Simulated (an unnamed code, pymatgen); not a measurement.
**What cell gives these lines?**

The list is the powder pattern of one crystalline phase, taken with neutrons of λ = 1.594 Å (absorption by B left out). Its formula is Sn3AlB4.

Simulated with pymatgen: kinematic powder neutron diffraction, constant wavelength, bound coherent scattering lengths of natural elements, Lorentz factor 1/(sin² θ cos θ), nuclear scattering alone; no thermal factor. Listed are lines of intensity 0.1 or more between 0° and 40°.

2θ in degrees (relative intensity): 13.921 (3.0), 16.378 (0.4), 21.506 (0.7), 21.609 (0.3), 24.507 (0.3), 28.052 (80), 28.293 (0.3), 29.619 (88), 32.584 (0.9), 32.724 (0.2), 32.829 (99), 32.899 (83), 33.103 (100), 36.004 (19), 36.132 (30), 37.587 (1.0)

Q: What are the crystal system, the lattice parameters and the possible space groups?

The lines index on monoclinic axes, where 1/d² = h²a*² + k²b*² + l²c*² + 2hl a*c* cos β*. Least squares over the listed lines gives a*² = 0.031941, b*² = 0.070915, c*² = 0.023118 and 2a*c* cos β* = 0.000259 Å⁻².

| 2θ (°) | 1/d² obs | hkl | 1/d² calc |
| --- | --- | --- | --- |
| 13.921 | 0.02312 | 001 | 0.02312 |
| 16.378 | 0.03194 | 100 | 0.03194 |
| 21.506 | 0.05480 | 1 0 -1 | 0.05480 |
| 21.609 | 0.05532 | 101 | 0.05532 |
| 24.507 | 0.07091 | 010 | 0.07091 |
| 28.052 | 0.09247 | 002 | 0.09247 |
| 28.293 | 0.09404 | 011 | 0.09403 |
| 29.619 | 0.10286 | 110 | 0.10286 |
| 32.584 | 0.12389 | 1 0 -2 | 0.12390 |
| 32.724 | 0.12493 | 102 | 0.12493 |
| 32.829 | 0.12571 | 1 1 -1 | 0.12571 |
| 32.899 | 0.12623 | 111 | 0.12623 |
| 33.103 | 0.12776 | 200 | 0.12776 |
| 36.004 | 0.15036 | 2 0 -1 | 0.15036 |
| 36.132 | 0.15140 | 201 | 0.15140 |
| 37.587 | 0.16339 | 012 | 0.16339 |

Cell: a = 5.5954 Å, b = 3.7552 Å, c = 6.5770 Å, β = 90.27°; volume 138.2 Å³. Other choices of a and c in the same plane describe the same lattice.

In the true structure no condition holds for general hkl: the lattice is primitive. The space group sets no further condition on zones or rows. Absences alone leave P2, Pm and P2/m; intensities must choose among them.

In the model, 1 formula unit of Sn3AlB4 fills the cell, 17.3 Å³ a site, density 5.12 g/cm³.

Structure used (Sn3AlB4, Pm (no. 6)):

| site | atom | x | y | z | occupancy |
| --- | --- | --- | --- | --- | --- |
| 1a | Sn/Al | 0.1792 | 0 | 0.9814 | 0.7/0.3 |
| 1a | Sn | 0.8123 | 0 | 0.4759 | 1 |
| 1b | Sn | 0.3238 | 1/2 | 0.4795 | 1 |
| 1b | Al/Sn | 0.6879 | 1/2 | 0.9755 | 0.7/0.3 |
| 1b | B | 0.6927 | 1/2 | 0.6541 | 1 |
| 1a | B | 0.1829 | 0 | 0.6399 | 1 |
| 1a | B | 0.7906 | 0 | 0.1342 | 1 |
| 1b | B | 0.3389 | 1/2 | 0.1392 | 1 |

The structure is made up (other elements in a known structure type) and was relaxed with DFT (r2SCAN) in that symmetry; it need not be stable. For this simulation it was changed by hand, without relaxation: 0.3 of the Al on site 4 is exchanged with Sn of site 1.

What the underlying runs cost (AlSn3B4), all on 4 threads of Arm Neoverse V2, shared host:

| program | run | level | atoms | k-mesh | cutoff | wall time |
| --- | --- | --- | --- | --- | --- | --- |
| pymatgen | neutron powder pattern | – | – | – | – | 1.1 s |
| unnamed code | cell relaxation | r2SCAN | 8 | 5×8×5 | 500 eV | 3.9 min |

[A formula made up here can match a known compound.]
